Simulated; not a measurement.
# The 2H-WSeTe monolayer between two gates

How does the 2H-WSeTe monolayer take up charge from its gate?

Program: an electronic-structure code. Level of theory: plane-wave DFT, PBE-D3(BJ), built-in PAW, in the first sound run; inputs show where later runs differ. Results are calculated unless marked as measured.

## Step 1: The structure

The cell holds 3 atoms: 1 Te, 1 W and 1 Se. Its edges and angles: a = 3.435 Å, b = 3.435 Å, c = 38.758 Å, α = 90.0°, β = 90.0°, γ = 120.0°. Vacuum lies along c.

## Step 2: Relaxing the slab

The starting cell is a guess, so the in-plane lattice and the atoms are relaxed first, with the slab cut off from its images along the normal.

input.yaml reads:

```yaml
crystal:
  lattice:
    - [3.435, 0.0, 0.0]
    - [-1.7175, 2.974797262, 0.0]
    - [0.0, 0.0, 38.7575467564]
  atoms:
    - { symbol: Te, position: [0.3333333333, 0.6666666667, 0.4502348951] }
    - { symbol: W, position: [0.0, 0.0, 0.5033325073] }
    - { symbol: Se, position: [0.3333333333, 0.6666666667, 0.5497651049] }
  periodic: [true, true, false]
kpoints:
  mp_grid: { grid: [12, 12, 1] }
hamiltonian:
  xc: pbe
  dispersion: d3bj
scf:
  occupations: { method: fermi_dirac, width: 0.05 }
  convergence: { dr2_threshold: 1.0e-09 }
relax:
  f_tol: 0.004
  max_steps: 90
  cell: {}
output:
  write_potential: true
  write_density: true
  volumetric_format: npy
```

Launch:

```sh
dft run input.yaml --threads 4 --pin off --max-ram 16384MiB --backend cpu --events-out ev --progress --plain --runs-dir out
```

Numbers of over 12 decimals in the logs are rounded to 6 here.

Output:

```text
Warning: relax.cell: scf.convergence.dr2_threshold = 1e-9 eV is looser than the 1.56224286292e-10 eV advised for a relaxation that steers and ends on the stress (1e-10 eV for each atom of the cell: 3, times the square of relax.cell.stress_2d_tol = 0.05 N/m over 13.9 Å (the atoms' height at the walk's start and 5 Å past either face), 3.608e-2 GPa, over a crystal's default 0.05). What an SCF threshold leaves in a stress goes as its square root, and in the free energy as the threshold itself, and one threshold admits the most on a small cell: [figures from the program's tests cut] Set scf.convergence.dr2_threshold to 1.56224286292e-10 eV or tighter. [rest of the remark cut]
Engine: dft, x86_64-unknown-linux-gnu
Pseudopotentials: kind: paw
Pseudopotential: Te, paw, valence charge 16, recommended cutoff 420 eV (normal), Te.paw
Pseudopotential: W, paw, valence charge 14, recommended cutoff 420 eV (normal), W.paw
Pseudopotential: Se, paw, valence charge 16, recommended cutoff 420 eV (normal), Se.paw
Functional definition: PBE
  parameter kappa = 0.804
  parameter beta = 0.066725
  exchange = pbe_x(kappa = kappa, mu = beta*pi^2/3)
  correlation = pbe_c(beta = beta)
Crystal: 3 atoms, lattice volume = 396.041 Å³
Basis set: ecut = 420 eV, 7713 PW (Γ), exchange–correlation on 48×48×540 points (8 copies of the dense FFT grid, shifted against one another)
Bands: 28, of which v1, the nominal top of the filled ones, is band 23 counted from 1 (22 counted from 0)
Symmetry: 6 space group operations
Space group: P3m1 (ITA 156), of the structure as read, at distance tolerance 7.3e-5 Å
k-points: 19 of 144 (time reversal used)
Non-local potential: Te, projectors of the file, l = 0: 2, l = 1: 2, l = 2: 2, l = 3: 2
Non-local potential: W, projectors of the file, l = 0: 3, l = 1: 2, l = 2: 2, l = 3: 1
Non-local potential: Se, projectors of the file, l = 0: 2, l = 1: 2, l = 2: 3, l = 3: 1
PAW form: soft (Blöchl's): semilocal exchange-correlation on the pseudo side does not see the compensation charge
PAW one-centre angular grid: Te, 590 points (default); XC on 64 Gauss nodes
PAW one-centre angular grid: W, 590 points (default); XC on 64 Gauss nodes
PAW one-centre angular grid: Se, 590 points (default); XC on 64 Gauss nodes
Initial density: superposition of atomic densities (neutral atoms: chi_scale 0, normalization atom), corrected by the library's trained network
Initial wavefunctions: pseudopotential atomic-orbital guess
Functional: x = pbe(κ = 0.804, μ = 0.219515), c = pbe(β = 0.066725)
SCF iter   1: F=—  HF=-22835.305895 eV  |F-HF|=—  |Δ(HF+E_count)|=         —  Δρ=2.16e-3  dr2=3.02e-2  ethr=1.77e-3  ⟨swp⟩=14.3  Hψ=3688  notcnv=0
preconditioner: auto → Resta (q_TF=auto, 1.906 Å⁻¹)  ε∞=2.1  [insulator: Δε(μ)=1.043 eV  Ē_g=7.470 eV  σ=0.050 eV  W_gap=1.00  n_scr=22 (ndim 8)  ℏωp=7.9 eV  f_vac=0.795  D(μ)=0.00/eV (n_scr^D=0)  ε∞_Penn≈2.1  vacuum switching on, ρ_ref=4.0e-3 e/Å³]
SCF iter   2: F=—  HF=-22835.315446 eV  |F-HF|=—  |Δ(HF+E_count)|=   9.55e-3  Δρ=1.67e-3  dr2=9.80e-2  ethr=6.56e-5  ⟨swp⟩=3.9  Hψ=1330  notcnv=0  defer=3
SCF iter   3: F=—  HF=-22835.311197 eV  |F-HF|=—  |Δ(HF+E_count)|=   4.25e-3  Δρ=1.04e-3  dr2=2.92e-2  ethr=6.56e-5  ⟨swp⟩=3.3  Hψ=833  notcnv=0  defer=3
SCF iter   4: F=—  HF=-22835.311261 eV  |F-HF|=—  |Δ(HF+E_count)|=   6.36e-5  Δρ=7.95e-4  dr2=7.88e-3  ethr=6.34e-5  ⟨swp⟩=2.7  Hψ=727  notcnv=0  defer=3
SCF iter   5: F=—  HF=-22835.310747 eV  |F-HF|=—  |Δ(HF+E_count)|=   5.14e-4  Δρ=2.14e-4  dr2=2.64e-4  ethr=1.71e-5  ⟨swp⟩=2.3  Hψ=699  notcnv=0  defer=3
SCF iter   6: F=—  HF=-22835.310810 eV  |F-HF|=—  |Δ(HF+E_count)|=   6.21e-5  Δρ=6.06e-5  dr2=1.35e-5  ethr=5.74e-7  ⟨swp⟩=3.4  Hψ=996  notcnv=0  defer=3
SCF iter   7: F=—  HF=-22835.310824 eV  |F-HF|=—  |Δ(HF+E_count)|=   1.48e-5  Δρ=1.84e-5  dr2=1.40e-6  ethr=2.94e-8  ⟨swp⟩=2.9  Hψ=908  notcnv=0  defer=3
SCF iter   8: F=—  HF=-22835.310753 eV  |F-HF|=—  |Δ(HF+E_count)|=   7.17e-5  Δρ=4.08e-6  dr2=7.05e-8  ethr=3.03e-9  ⟨swp⟩=3.6  Hψ=1213  notcnv=0  defer=3
SCF iter   9: F=—  HF=-22835.310753 eV  |F-HF|=—  |Δ(HF+E_count)|=   1.79e-7  Δρ=1.25e-6  dr2=8.51e-9  ethr=1.53e-10  ⟨swp⟩=3.5  Hψ=1149  notcnv=0  defer=3
SCF iter  10: F=-22835.310753 eV  HF=-22835.310753 eV  |F-HF|=1.44e-9  |Δ(HF+E_count)|=   7.37e-9  Δρ=2.93e-7  dr2=3.51e-10  ethr=2.17e-12  ⟨swp⟩=12.1  Hψ=5052  notcnv=0
SCF 1 converged in 10 iterations: F = -22835.310753 eV  dr2 = 3.51e-10
  greatest PAW one-centre occupation: 1.000 electrons in one spin orbital (limit 2), on the Se atom at site 2 (counted from 0), in its partial waves of l = 2
relax step   1: F+E_penalty+E_count = -22835.31075271 eV  Δ(F+E_penalty+E_count) = +0.000e0 eV  max|allowed force component| = 2.352e0 eV/Å  Δτ_max = 0.0000 Å  P = -5.959 N/m  Ω = 396.041 Å³  fix = [c, alpha, beta]  reactions: c -0.000 N/m  (10 SCF iters, accepted)
Crystal: 3 atoms, lattice volume = 391.806 Å³
Basis set: ecut = 420 eV, 7665 PW (Γ), exchange–correlation on 48×48×540 points (8 copies of the dense FFT grid, shifted against one another)
Initial density: handed on by an earlier stage of this run
Initial wavefunctions: those handed on with the density
iter 1 solved again at ethr=7.04e-4 eV; its pass at ethr=3.10e-3 eV (dr2=3.24e-1 eV) is discarded
SCF iter   1: F=—  HF=-22835.828005 eV  |F-HF|=—  |Δ(HF+E_count)|=         —  Δρ=6.48e-3  dr2=3.27e-1  ethr=7.04e-4  ⟨swp⟩=2.0  Hψ=3967  notcnv=0
preconditioner: auto → Resta (q_TF=auto, 1.909 Å⁻¹)  ε∞=2.0  [insulator: Δε(μ)=1.278 eV  Ē_g=8.088 eV  σ=0.050 eV  W_gap=1.00  n_scr=22 (ndim 8)  ℏωp=8.0 eV  f_vac=0.806  D(μ)=0.00/eV (n_scr^D=0)  ε∞_Penn≈2.0  vacuum switching on, ρ_ref=4.7e-3 e/Å³]
SCF iter   2: F=—  HF=-22835.841547 eV  |F-HF|=—  |Δ(HF+E_count)|=   1.35e-2  Δρ=5.46e-3  dr2=5.20e-1  ethr=7.04e-4  ⟨swp⟩=4.3  Hψ=1036  notcnv=0
SCF iter   3: F=—  HF=-22835.781419 eV  |F-HF|=—  |Δ(HF+E_count)|=   6.01e-2  Δρ=2.23e-3  dr2=3.63e-2  ethr=7.04e-4  ⟨swp⟩=4.0  Hψ=1129  notcnv=0  defer=3
SCF iter   4: F=—  HF=-22835.780611 eV  |F-HF|=—  |Δ(HF+E_count)|=   8.08e-4  Δρ=1.29e-3  dr2=4.36e-2  ethr=7.90e-5  ⟨swp⟩=3.5  Hψ=975  notcnv=0  defer=4
SCF iter   5: F=—  HF=-22835.776950 eV  |F-HF|=—  |Δ(HF+E_count)|=   3.66e-3  Δρ=4.13e-4  dr2=4.29e-4  ethr=7.90e-5  ⟨swp⟩=3.1  Hψ=894  notcnv=0  defer=4
SCF iter   6: F=—  HF=-22835.776832 eV  |F-HF|=—  |Δ(HF+E_count)|=   1.19e-4  Δρ=1.24e-4  dr2=1.74e-4  ethr=9.32e-7  ⟨swp⟩=4.3  Hψ=1145  notcnv=0  defer=4
SCF iter   7: F=—  HF=-22835.776823 eV  |F-HF|=—  |Δ(HF+E_count)|=   8.82e-6  Δρ=2.76e-5  dr2=1.73e-5  ethr=3.79e-7  ⟨swp⟩=2.7  Hψ=880  notcnv=0  defer=4
[...]
SCF 2 converged in 11 iterations: F = -22835.776718 eV  dr2 = 4.83e-10
relax step   2: F+E_penalty+E_count = -22835.77671833 eV  Δ(F+E_penalty+E_count) = -4.660e-1 eV  max|allowed force component| = 3.713e-1 eV/Å  Δτ_max = 0.1975 Å  P = -0.219 N/m  Ω = 391.806 Å³  energy of the carried Pulay correction = +1.314e-4 eV  fix = [c, alpha, beta]  reactions: c -0.000 N/m  (11 SCF iters, accepted)
Crystal: 3 atoms, lattice volume = 387.034 Å³
Basis set: ecut = 420 eV, 7593 PW (Γ), exchange–correlation on 48×48×540 points (8 copies of the dense FFT grid, shifted against one another)
iter 1 solved again at ethr=4.97e-6 eV; its pass at ethr=3.10e-3 eV (dr2=2.29e-3 eV) is discarded
SCF iter   1: F=—  HF=-22835.785171 eV  |F-HF|=—  |Δ(HF+E_count)|=         —  Δρ=7.52e-4  dr2=2.21e-3  ethr=4.97e-6  ⟨swp⟩=3.5  Hψ=4175  notcnv=0
preconditioner: auto → Resta (q_TF=auto, 1.913 Å⁻¹)  ε∞=2.0  [insulator: Δε(μ)=1.477 eV  Ē_g=8.142 eV  σ=0.050 eV  W_gap=1.00  n_scr=22 (ndim 8)  ℏωp=8.0 eV  f_vac=0.802  D(μ)=0.00/eV (n_scr^D=0)  ε∞_Penn≈2.0  vacuum switching on, ρ_ref=4.8e-3 e/Å³]
SCF iter   2: F=—  HF=-22835.784669 eV  |F-HF|=—  |Δ(HF+E_count)|=   5.02e-4  Δρ=3.36e-4  dr2=5.74e-4  ethr=4.81e-6  ⟨swp⟩=3.7  Hψ=974  notcnv=0
SCF iter   3: F=—  HF=-22835.784800 eV  |F-HF|=—  |Δ(HF+E_count)|=   1.31e-4  Δρ=2.62e-4  dr2=2.22e-3  ethr=1.25e-6  ⟨swp⟩=3.6  Hψ=948  notcnv=0  recentre
SCF iter   4: F=—  HF=-22835.784628 eV  |F-HF|=—  |Δ(HF+E_count)|=   1.72e-4  Δρ=1.01e-4  dr2=7.62e-5  ethr=1.25e-6  ⟨swp⟩=2.5  Hψ=672  notcnv=0
SCF iter   5: F=—  HF=-22835.784622 eV  |F-HF|=—  |Δ(HF+E_count)|=   5.92e-6  Δρ=6.06e-5  dr2=5.68e-5  ethr=1.66e-7  ⟨swp⟩=3.4  Hψ=890  notcnv=0
SCF iter   6: F=—  HF=-22835.784621 eV  |F-HF|=—  |Δ(HF+E_count)|=   1.91e-6  Δρ=1.66e-5  dr2=9.41e-7  ethr=1.23e-7  ⟨swp⟩=2.5  Hψ=663  notcnv=0
SCF iter   7: F=—  HF=-22835.784542 eV  |F-HF|=—  |Δ(HF+E_count)|=   7.86e-5  Δρ=5.83e-6  dr2=2.48e-7  ethr=2.04e-9  ⟨swp⟩=3.6  Hψ=1114  notcnv=0
SCF iter   8: F=—  HF=-22835.784542 eV  |F-HF|=—  |Δ(HF+E_count)|=   3.18e-9  Δρ=2.00e-6  dr2=1.32e-8  ethr=5.39e-10  ⟨swp⟩=3.4  Hψ=973  notcnv=0
SCF iter   9: F=-22835.784542 eV  HF=-22835.784542 eV  |F-HF|=2.79e-9  |Δ(HF+E_count)|=   2.05e-8  Δρ=3.73e-7  dr2=5.33e-10  ethr=2.17e-12  ⟨swp⟩=12.4  Hψ=4968  notcnv=0
SCF 3 converged in 9 iterations: F = -22835.784542 eV  dr2 = 5.33e-10
relax step   3: F+E_penalty+E_count = -22835.78454198 eV  Δ(F+E_penalty+E_count) = -7.824e-3 eV  max|allowed force component| = 7.041e-2 eV/Å  Δτ_max = 0.0308 Å  P = -0.129 N/m  Ω = 387.034 Å³  energy of the carried Pulay correction = +2.812e-4 eV  fix = [c, alpha, beta]  reactions: c -0.000 N/m  (9 SCF iters, accepted)
[...]
relax step   4: F+E_penalty+E_count = -22835.78479702 eV  Δ(F+E_penalty+E_count) = -2.550e-4 eV  max|allowed force component| = 3.511e-3 eV/Å  Δτ_max = 0.0041 Å  P = +0.010 N/m  Ω = 387.016 Å³  energy of the carried Pulay correction = +2.817e-4 eV  fix = [c, alpha, beta]  reactions: c +0.000 N/m  (9 SCF iters, accepted)
Initial wavefunctions: pseudopotential atomic-orbital guess (no wavefunctions were taken with the density)
iter 1 solved again at ethr=1.27e-7 eV; its pass at ethr=3.10e-3 eV (dr2=5.82e-5 eV) is discarded
SCF iter   1: F=—  HF=-22835.784559 eV  |F-HF|=—  |Δ(HF+E_count)|=         —  Δρ=1.52e-5  dr2=1.26e-7  ethr=1.27e-7  ⟨swp⟩=6.7  Hψ=6309  notcnv=0
preconditioner: auto → Resta (q_TF=auto, 1.913 Å⁻¹)  ε∞=2.0  [insulator: Δε(μ)=1.481 eV  Ē_g=8.147 eV  σ=0.050 eV  W_gap=1.00  n_scr=22 (ndim 8)  ℏωp=8.0 eV  f_vac=0.803  D(μ)=0.00/eV (n_scr^D=0)  ε∞_Penn≈2.0  vacuum switching on, ρ_ref=4.8e-3 e/Å³]
SCF iter   2: F=—  HF=-22835.784475 eV  |F-HF|=—  |Δ(HF+E_count)|=   8.43e-5  Δρ=7.78e-6  dr2=4.24e-8  ethr=2.75e-10  ⟨swp⟩=4.6  Hψ=1477  notcnv=0
SCF iter   3: F=—  HF=-22835.784475 eV  |F-HF|=—  |Δ(HF+E_count)|=   4.73e-8  Δρ=3.23e-6  dr2=1.26e-7  ethr=9.23e-11  ⟨swp⟩=3.0  Hψ=1119  notcnv=0
SCF iter   4: F=—  HF=-22835.784475 eV  |F-HF|=—  |Δ(HF+E_count)|=   1.46e-8  Δρ=1.20e-6  dr2=6.94e-9  ethr=9.23e-11  ⟨swp⟩=3.2  Hψ=853  notcnv=0
SCF iter   5: F=—  HF=-22835.784475 eV  |F-HF|=—  |Δ(HF+E_count)|=  9.06e-10  Δρ=5.79e-7  dr2=6.34e-9  ethr=1.51e-11  ⟨swp⟩=3.0  Hψ=775  notcnv=0
SCF iter   6: F=-22835.784475 eV  HF=-22835.784475 eV  |F-HF|=8.73e-11  |Δ(HF+E_count)|=  2.95e-10  Δρ=2.64e-7  dr2=3.49e-10  ethr=2.17e-12  ⟨swp⟩=15.7  Hψ=4715  notcnv=0
SCF 5 converged in 6 iterations: F = -22835.784475 eV  dr2 = 3.49e-10
relax step   5: F+E_penalty+E_count = -22835.78447459 eV  Δ(F+E_penalty+E_count) = +3.224e-4 eV  max|allowed force component| = 3.514e-3 eV/Å  Δτ_max = 0.0000 Å  P = +0.012 N/m  Ω = 387.016 Å³  fix = [c, alpha, beta]  reactions: c +0.000 N/m  stress off target by 1.22e-2 N/m on what of the cell is left free  SCF on the basis re-selected at this cell (its energy is not comparable with the rows above)  (6 SCF iters)
basis re-selected at this cell: Δ(F+E_penalty+E_count) = +3.224e-4 eV, ΔP = +0.002 N/m vs the last step (what re-selecting the basis moved, of the pressure what is left beyond the Pulay correction that the steps carried, after the strain that the cell walked since its last selection, with what the two solves' SCF thresholds leave and, on support functions, any second-order correction that the steps lacked; it is no m [...]
SCF converged after 6 iterations
Free energy (F): -22835.784475 eV
Harris-Foulkes:  -22835.784475 eV  (|F-HF|=8.73e-11)
Internal energy: -22835.784475 eV  (E = F + TS)
E sigma→0 (E₀):  -22835.784475 eV
Entropy (-TS):   -0.000000 eV (-0.000 meV/atom)
Fermi energy:    -4.201545 eV
--- Per-component energies (eV) ---
  E_band       = -1530.121383
  E_kinetic    = 751.047354
  E_local      = -155758.651110  (includes V_loc(G=0)·N_el)
  E_nonlocal   = -903.962834
  E_hartree    = 77555.487651
  E_xc         = -495.961452
  E_vxc        = -441.880366  (∫ρ·V_xc dr)
  E_paw        = -15137.151395  (= ΣΔE_a)
  E_vpaw       = -287.648836  (= ΣTr[D̂ρ^β])
  E_aug_tail   = -0.000825  (compensation charges beyond the density's cutoff)
  E_ewald      = 71154.498796
  E_disp       = -1.090659  (pairwise vdW)
  E_smearing   = -0.000000  (= −TS)
  E_closure    = -0.000000  (closes the sum)
  Σ components = -22835.784475   (vs F -22835.784475, Δ=0.00e0)
--- Forces (eV/Å), atoms counted from 1 ---
  atom   1  Te    -0.00000000    -0.00000000    -0.00263889
  atom   2  W      0.00000000     0.00000000     0.00351276
  atom   3  Se     0.00000000    -0.00000000    -0.00087880
  max |Σ_I F_I| component: 4.93e-6 eV/Å
--- 2D stress c σ (N/m, compression-positive) ---
        0.012230       0.000000       0.000000
        0.000000       0.012230       0.000000
        0.000000       0.000000       0.000000
  P = ½ c Tr σ = 0.0122 N/m
--- Band table (eV; the first three rows and the last of 19) ---
  k-point 0: bands = [... 19 lower, -7.0396, -5.6779, -5.6779, -5.1888, -1.9763, -1.9763, -1.1616, -1.1616, ... 1 higher]
  k-point 1: bands = [... 19 lower, -6.9804, -5.8260, -5.8037, -5.1803, -2.2610, -1.9340, -1.7659, -1.2490, ... 1 higher]
  k-point 2: bands = [... 19 lower, -6.8959, -6.1676, -6.0070, -5.3294, -2.7806, -2.3344, -2.1069, -1.1820, ... 1 higher]
  k-point 18: bands = [... 19 lower, -8.3141, -8.1835, -6.9887, -4.9008, -3.4156, -2.5107, -1.6140, -0.1668, ... 1 higher]
  the weakly bound empty levels are not read free of the cell's end (no_gap_told)
--- Relaxed structure (4 steps of the walk, 4 accepted, 1 SCFs on fresh bases) ---
  F+E_penalty+E_count = -22835.78447459 eV   max|allowed force component| = 3.514e-3 eV/Å   (the final SCF, on the basis selected at the relaxed cell)
  cell:  # Å, volume = 387.0156 Å³
    - [3.395633, 0.0, 0]
    - [-1.697817, 2.940705, 0]
    - [0, 0, 38.7575467564]
  atoms:
    - { symbol: Te, position: [0.333333, 0.666667, 0.454717] }
    - { symbol: W, position: [-1.10523482300574e-19, -3.700743415524894e-17, 0.503256] }
    - { symbol: Se, position: [0.333333, 0.666667, 0.545359] }
```

Wall time 22 s (4 threads of Intel Xeon Platinum 8488C (Sapphire Rapids), shared host); peak memory 0.84 GiB; 82 s of CPU time.

The steps of the relaxation:

```csv
step,energy less that of the first step (eV),largest force component (eV/Å),volume (Å³)
1,0.0000,2.3524,396.04
2,-0.4660,0.3713,391.81
3,-0.4738,0.0704,387.03
4,-0.4740,0.0035,387.02
5*,-0.4737,0.0035,387.02
```

Relaxation steps marked * repeat the geometry before them on a plane-wave basis chosen anew for their cell, so energy and pressure can jump there.

The run keeps the 6 symmetry operations that it works with, so distortions that break them were not tested.

```csv
cell as run,before,after,change
a (Å),3.435,3.396,-1.1 %
b (Å),3.435,3.396,-1.1 %
```

The atoms that moved most (Å, along periodic axes as changes of fractional coordinates times the final cell, across vacuum about the mean position):

```csv
atom,dx,dy,dz,length
Te1,0.000,0.000,0.174,0.174
Se3,0.000,0.000,-0.171,0.171
```

The relaxed structure:

```xyz
3
Lattice="3.3956 0.0000 0.0000 -1.6978 2.9407 0.0000 0.0000 0.0000 38.7575" Properties=species:S:1:pos:R:3
Te    0.0000    1.9605   17.6237
W     0.0000    0.0000   19.5050
Se    0.0000    1.9605   21.1368
```

The lattice constant a goes from 3.435 to 3.396 Å.

(Continued in part 2 of 4.)

[Logs are printed without paths, hosts, clocks, repeated set-up lines and the standing remarks that a program may print on its own settings, such as how far it seeks lower states.]

[Hosts, paths, dates, database ids (printed as entryN), source tags and the programs' standing remarks are cut or masked in the printed files.]

[Maps of the electrostatic potential energy from the program leave out the sawtooth potential of an applied field or a dipole correction, so their vacuum need not be flat; planar profiles and work functions include it.]
